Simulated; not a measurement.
**NiTe2 monolayer: does it carry moments?**

Aim: find out whether NiTe2 monolayer keeps magnetic moments.

Main program and level: unnamed code; PBE with U = 5.4 eV on Ni d; plane waves, collinear spin, no spin–orbit coupling.

**1. Starting point**

The cell holds 3 atoms: 1 Ni and 2 Te. Cell: a = 3.861 Å, b = 3.861 Å, c = 17.648 Å, α = 90.0°, β = 90.0°, γ = 120.0°. It derives from NiTe2. one layer cut from the bulk crystal, unrelaxed, 15 A of vacuum. Vacuum lies along c.

Structure file:

```cif
data_structure
_symmetry_space_group_name_H-M 'P 1'
_symmetry_Int_Tables_number 1
_cell_length_a 3.8610
_cell_length_b 3.8610
_cell_length_c 17.6485
_cell_angle_alpha 90.000
_cell_angle_beta 90.000
_cell_angle_gamma 120.000
_cell_volume 227.84
loop_
_atom_site_label
_atom_site_type_symbol
_atom_site_fract_x
_atom_site_fract_y
_atom_site_fract_z
_atom_site_occupancy
Ni1 Ni 0.00000 0.00000 0.50000 1
Te2 Te 0.66667 0.33333 0.57503 1
Te3 Te 0.33333 0.66667 0.42496 1
```

**2. A first run with parallel moments**

One run in the crystal's own cell, under PBE with U = 5.4 eV on Ni d, shows which elements keep a moment. Transition or f elements with 0.3 μB or more enter the spin model; moments induced on other atoms do not.

The input, input.yaml:

```yaml
crystal:
  lattice:
    - [3.860999951, 0.0, 0.0]
    - [-1.930499976, 3.343724042, 0.0]
    - [0.0, 0.0, 17.6485]
  atoms:
    - { symbol: Ni, position: [0.0, 0.0, 0.5], spin: 2.0 }
    - { symbol: Te, position: [0.666666667, 0.333333333, 0.575035] }
    - { symbol: Te, position: [0.333333333, 0.666666667, 0.424965] }
magnetization:
  spin_polarized: true
kpoints:
  mp_grid: { grid: [8, 8, 1] }
hamiltonian:
  xc: pbe
  hubbard: { sites: [{ species: Ni, l: d, u_eff: 5.4 }] }
scf:
  occupations: { method: fermi_dirac, width: 0.05 }
output:
  eigenvalues: true
```

On the command line:

```sh
> dft run input.yaml --threads 2 --pin off --max-ram 5120MiB --backend cpu --events-out ev --progress --plain --runs-dir out
```

Numbers of over 12 decimals in the logs are rounded to 6 here.

Log:

```text
Ni: projections on atomic orbitals take those of the free atom [Ne] 3s2 3p6 3d8 4s2, of charge +0.00 (hamiltonian.pseudopotentials.projection_atoms); the dataset's partial waves leave at most 1.6e-6 of an orbital's norm unspanned inside its sphere
Te: projections on atomic orbitals take those of the free atom [Kr] 4d10 5s2 5p4, of charge +0.00 (hamiltonian.pseudopotentials.projection_atoms); the dataset's partial waves leave at most 7.8e-6 of an orbital's norm unspanned inside its sphere
Engine: dft, aarch64-unknown-linux-gnu
Pseudopotentials: kind: paw
Pseudopotential: Ni, paw, valence charge 18, recommended cutoff 420 eV (normal), Ni.paw
Pseudopotential: Te, paw, valence charge 16, recommended cutoff 420 eV (normal), Te.paw
Functional definition: PBE
  parameter kappa = 0.804
  parameter beta = 0.066725
  exchange = pbe_x(kappa = kappa, mu = beta*pi^2/3)
  correlation = pbe_c(beta = beta)
Crystal: 3 atoms, lattice volume = 227.844 Å³
Basis set: ecut = 420 eV, 4475 PW (Γ)
Bands: 32, of which v1, the nominal top of the filled ones, is band 25 counted from 1 (24 counted from 0)
Symmetry: 12 space group operations
Space group: P-3m1 (ITA 164), of the structure as read, at distance tolerance 6.1e-5 Å
Magnetic group: BNS 164.85 (UNI 1315), of the structure as read, at distance tolerance 6.1e-5 Å
k-points: 10 of 64
Non-local potential: Ni, projectors of the file, l = 0: 3, l = 1: 2, l = 2: 3, l = 3: 1
Non-local potential: Te, projectors of the file, l = 0: 2, l = 1: 2, l = 2: 2, l = 3: 2
PAW form: soft (Blöchl's): semilocal exchange-correlation on the pseudo side does not see the compensation charge
PAW one-centre angular grid: Ni, 590 points (default); XC on 64 Gauss nodes
PAW one-centre angular grid: Te, 590 points (default); XC on 64 Gauss nodes
Initial density: superposition of atomic densities (neutral atoms: chi_scale 0, normalization atom)
Starting moments: Σ|m| = 2 μB on 1 of 3 sites
Initial wavefunctions: pseudopotential atomic-orbital guess
Functional: x = pbe(κ = 0.804, μ = 0.219515), c = pbe(β = 0.066725)
SCF iter   1: F=—  HF=-19798.777287 eV  |F-HF|=—  |Δ(HF+E_count)|=         —  Δρ=9.33e-2 (↑9.91e-3 ↓9.33e-2)  dr2=1.96e1  dr2_m=5.10e0  M=0.279 μB ∫|m|=0.411 μB  β_m=0.30  ethr=3.10e-3  ⟨swp⟩=9.4  Hψ=3293  notcnv=0  defer=2
preconditioner: auto → none  [metal: Δε(μ)=0.046 eV  Ē_g=10.279 eV  σ=0.050 eV  W_gap=0.22  n_scr=40 (ndim 8)  ℏωp=11.5 eV  f_vac=0.638  D(μ)=2.78/eV (n_scr^D=8)  sad-step TF]
SCF iter   2: F=—  HF=-19797.630792 eV  |F-HF|=—  |Δ(HF+E_count)|=    1.15e0  Δρ=3.96e-2 (↑3.96e-2 ↓1.57e-2)  dr2=1.72e0  dr2_m=1.15e0  M=0.203 μB ∫|m|=1.045 μB  β_m=0.30  ethr=3.10e-3  ⟨swp⟩=3.2  Hψ=1647  notcnv=0  defer=20
[...]
SCF iter   7: F=—  HF=-19797.662070 eV  |F-HF|=—  |Δ(HF+E_count)|=   3.52e-2  Δρ=7.91e-3 (↑7.91e-3 ↓4.72e-3)  dr2=2.38e-2  dr2_m=8.19e-2  M=0.096 μB ∫|m|=0.874 μB  β_m=0.64  ethr=7.71e-6  ⟨swp⟩=2.0  Hψ=1059  notcnv=0  defer=21
SCF iter   8: F=—  HF=-19797.831219 eV  |F-HF|=—  |Δ(HF+E_count)|=   1.69e-1  Δρ=1.93e-2 (↑7.28e-3 ↓1.93e-2)  dr2=1.41e0  dr2_m=7.66e-2  M=0.080 μB ∫|m|=0.668 μB  β_m=0.27  ethr=7.71e-6  ⟨swp⟩=4.0  Hψ=1701  notcnv=0  defer=21  recentre
SCF iter   9: F=—  HF=-19797.696100 eV  |F-HF|=—  |Δ(HF+E_count)|=   1.35e-1  Δρ=3.22e-3 (↑2.97e-3 ↓3.22e-3)  dr2=2.13e-4  dr2_m=1.99e-2  M=0.080 μB ∫|m|=0.796 μB  β_m=0.64  ethr=7.71e-6  ⟨swp⟩=3.4  Hψ=1645  notcnv=0  defer=21
[...]
SCF 1 converged in 21 iterations: F = -19797.709130 eV  dr2 = 8.53e-10
[...]
Symmetry: 1 space group operations
k-points: 34 of 64 (time reversal used)
[...]
SCF 2 converged in 23 iterations: F = -19797.709130 eV  dr2 = 2.25e-9
an SCF from ferromagnetic starting moments (2.00, 0.00, 0.00 Bohr magnetons, atom by atom) closed no lower than the state that the run had reached (+0.00 meV in free energy), which stands; the SCF set out from the atoms and, under a Hubbard term, can stand on another filling of the shells than the run's state, so that by this SCF it is not known whether that order lies lower
SCF converged after 21 iterations
Magnetization: 0.0710 μB (25.0355 up, 24.9645 down)
Absolute magnetization: 0.3204 μB (∫|ρ↑−ρ↓|, with the PAW one-centre terms)
Spin contamination: 0.0228 ħ² per cell (⟨S²⟩ above its minimum at these occupations)
Per-site moments (μB) at R_I (Å): [(0.183865, 1.069542), (-0.028789, 1.069542), (-0.028789, 1.069542)]
Free energy (F): -19797.709130 eV
Harris-Foulkes:  -19797.709130 eV  (|F-HF|=7.75e-10)
Internal energy: -19797.699803 eV  (E = F + TS)
E sigma→0 (E₀):  -19797.704466 eV
Entropy (-TS):   -0.009327 eV (-3.109 meV/atom)
Fermi energy:    0.501979 eV
--- Per-component energies (eV) ---
  E_band       = -1402.820841
  E_kinetic    = 645.753671
  E_local      = -37381.389785  (includes V_loc(G=0)·N_el)
  E_nonlocal   = 22.360292
  E_hartree    = 18471.852438
  E_xc         = -332.181907
  E_vxc        = -315.991089  (∫ρ·V_xc dr)
  E_hubbard    = 2.246560  (on-site DFT+U / exact-exchange correction)
  E_vhub       = -19.655404  (the Hubbard potential's part of the band-sum identity)
  E_paw        = -10961.296310  (= ΣΔE_a)
  E_vpaw       = -1297.599561  (= ΣTr[D̂ρ^β])
  E_aug_tail   = 0.000148  (compensation charges beyond the density's cutoff)
  E_ewald      = 9734.955091
  E_smearing   = -0.009327  (= −TS)
  E_closure    = 0.000000  (closes the sum)
  Σ components = -19797.709130   (vs F -19797.709130, Δ=0.00e0)
--- Band table (eV; the first three rows and the last of 20) ---
  k-point 0 ↑: bands = [... 21 lower, -2.0935, -0.0224, 0.8375, 0.8375, 1.8050, 1.8050, 4.2780, 4.5923, ... 3 higher]
  k-point 1 ↑: bands = [... 21 lower, -2.1618, -0.3083, 0.2356, 0.3536, 1.1002, 1.8687, 4.5324, 4.8576, ... 3 higher]
  k-point 2 ↑: bands = [... 21 lower, -2.4802, -1.6407, -0.5157, -0.1504, 0.6989, 1.8288, 4.5882, 5.1302, ... 3 higher]
  k-point 9 ↓: bands = [... 21 lower, -2.4554, -2.4468, -1.8049, -1.6039, 0.8617, 1.2086, 5.2094, 6.6438, ... 3 higher]
Occupation matrices written to <dir>
```

Elapsed: 54 s, on 2 threads of Arm Neoverse V1, shared host; peak memory 0.74 GiB; 1.8 min of CPU time.

Spin moment in the sphere by atom:

```
atom  spin moment in the sphere (μB)
 Ni1                           0.184
 Te2                          -0.029
 Te3                          -0.029
```

The run ends ferromagnetic; no element reaches 0.3 μB.

**3. Parallel start**

The parallel start is run again with a narrower occupation width, which is kinder to small moments.

Edit input.yaml of step 2 so:

```diff
@@ -17,3 +17,3 @@
 scf:
-  occupations: { method: fermi_dirac, width: 0.05 }
+  occupations: { method: fermi_dirac, width: 0.04 }
 output:
```

Log:

```text
[...]
Crystal: 3 atoms, lattice volume = 227.844 Å³
Basis set: ecut = 420 eV, 4475 PW (Γ)
Bands: 32, of which v1, the nominal top of the filled ones, is band 25 counted from 1 (24 counted from 0)
Symmetry: 12 space group operations
[...]
k-points: 10 of 64
[...]
Starting moments: Σ|m| = 2 μB on 1 of 3 sites
[...]
SCF iter   1: F=—  HF=-19798.773174 eV  |F-HF|=—  |Δ(HF+E_count)|=         —  Δρ=9.34e-2 (↑9.93e-3 ↓9.34e-2)  dr2=1.96e1  dr2_m=5.10e0  M=0.274 μB ∫|m|=0.410 μB  β_m=0.30  ethr=3.10e-3  ⟨swp⟩=9.7  Hψ=3310  notcnv=0
[...]
SCF iter  20: F=-19797.707537 eV  HF=-19797.707537 eV  |F-HF|=1.08e-9  |Δ(HF+E_count)|=   2.59e-8  Δρ=4.85e-7 (↑4.85e-7 ↓2.92e-7)  dr2=1.25e-9  dr2_m=4.63e-11  M=0.071 μB ∫|m|=0.330 μB  ethr=1.00e-12  ⟨swp⟩=1.1  Hψ=2194  notcnv=0
SCF 1 converged in 20 iterations: F = -19797.707537 eV  dr2 = 1.25e-9
[...]
Symmetry: 1 space group operations
k-points: 34 of 64 (time reversal used)
[...]
SCF 2 converged in 22 iterations: F = -19797.707537 eV  dr2 = 2.17e-9
[...]
SCF converged after 20 iterations
Magnetization: 0.0713 μB (25.0356 up, 24.9644 down)
Absolute magnetization: 0.3304 μB (∫|ρ↑−ρ↓|, with the PAW one-centre terms)
[...]
Per-site moments (μB) at R_I (Å): [(0.188764, 1.069542), (-0.029926, 1.069542), (-0.029926, 1.069542)]
Free energy (F): -19797.707537 eV
[...]
Internal energy: -19797.702135 eV  (E = F + TS)
E sigma→0 (E₀):  -19797.704836 eV
Entropy (-TS):   -0.005402 eV (-1.801 meV/atom)
Fermi energy:    0.488823 eV
[...]
--- Band table (eV; the first three rows and the last of 20) ---
  k-point 0 ↑: bands = [... 21 lower, -2.0961, -0.0206, 0.8388, 0.8388, 1.8029, 1.8029, 4.2783, 4.5929, ... 3 higher]
  k-point 1 ↑: bands = [... 21 lower, -2.1641, -0.3084, 0.2371, 0.3541, 1.0984, 1.8671, 4.5327, 4.8580, ... 3 higher]
  k-point 2 ↑: bands = [... 21 lower, -2.4823, -1.6431, -0.5157, -0.1518, 0.6986, 1.8273, 4.5883, 5.1304, ... 3 higher]
  k-point 9 ↓: bands = [... 21 lower, -2.4531, -2.4445, -1.8032, -1.6037, 0.8644, 1.2108, 5.2091, 6.6437, ... 3 higher]
Occupation matrices written to <dir>
```

Run time: 50 s. Hardware: 2 threads; peak memory 0.74 GiB.

Spin moment in the sphere by atom:

```
atom  spin moment in the sphere (μB)
 Ni1                           0.189
 Te2                          -0.030
 Te3                          -0.030
```

The run ends ferromagnetic.

**4. Compensated q=(0,1/2,0) +− start**

Some crystals lose a parallel moment but keep an opposed one, so this pattern is tried.

input.yaml, the sections that differ from step 3:

```yaml
crystal:
  lattice:
    - [3.860999951, 0.0, 0.0]
    - [-3.860999952, 6.687448084, 0.0]
    - [0.0, 0.0, 17.6485]
  atoms:
    - { symbol: Ni, position: [0.0, 0.0, 0.5], spin: 2.0 }
    - { symbol: Ni, position: [0.0, 0.5, 0.5], spin: -2.0 }
    - { symbol: Te, position: [0.666666667, 0.1666666665, 0.575035] }
    - { symbol: Te, position: [0.666666667, 0.6666666665, 0.575035] }
    - { symbol: Te, position: [0.333333333, 0.3333333335, 0.424965] }
    - { symbol: Te, position: [0.333333333, 0.8333333335, 0.424965] }
kpoints:
  mp_grid: { grid: [8, 4, 1] }
output:
  eigenvalues: true
  write_density: true
  write_potential: true
  elf: true
  volumetric_format: npy
# magnetization, hamiltonian, scf: as in step 3
```

Log:

```text
Ni: projections on atomic orbitals take those of the free atom [Ne] 3s2 3p6 3d8 4s2, of charge +0.00 (hamiltonian.pseudopotentials.projection_atoms); the dataset's partial waves leave at most 1.6e-6 of an orbital's norm unspanned inside its sphere
[...]
k-point 1 ↑: bands = [... 46 lower, -0.9800, -0.3084, 0.2370, 0.3541, 1.0672, 1.0985, 1.7376, 1.8672, ... 9 higher]
  k-point 2 ↑: bands = [... 46 lower, -0.5157, -0.5157, -0.1518, -0.1518, 0.6986, 0.6986, 1.8273, 1.8273, ... 9 higher]
  k-point 12 ↓: bands = [... 46 lower, -1.9270, -1.9270, -0.9576, -0.9576, 0.6557, 0.6557, 1.4926, 1.4926, ... 9 higher]
End of that report.
Error: SIGTERM received: cancelled by the caller after 6 completed SCF iterations
[key lines of the parts left out:]
Magnetization: 0.1426 μB (50.0713 up, 49.9287 down)
Free energy (F): -39595.415074 eV
Fermi energy:    0.488843 eV
```

Wall time 8.6 min (2 threads); peak memory 2 GiB.

The run was stopped unfinished when the time set aside for it ran out, so what it printed is not taken as a result.

**5. What came out**

```yaml
start_parallel: ferromagnetic, largest moment 0.189 μB, 0.0 meV an atom
```

What this shows: NiTe2 monolayer kept no moment of 0.3 μB in the first parallel run. Of the further starts the lowest ends ferromagnetic, with moments up to 0.19 μB. Moments of this size hang on the mesh and the occupation width. Energies are taken at zero occupation width, and those of different cells carry their own mesh errors.

[Logs and program files are shortened in this print: banners, set-up blocks, solver, clock and traceback lines can be left out without a mark of their own.]

[Logs are printed without paths, hosts, clocks, repeated set-up lines and the standing remarks that a program may print on its own settings, such as how far it seeks lower states.]

[Hosts, paths, dates, database ids (printed as entryN), source tags and the programs' standing remarks are cut or masked in the printed files.]

[Where a cell is said to come from a database of computed structures, the database is the Materials Project.]
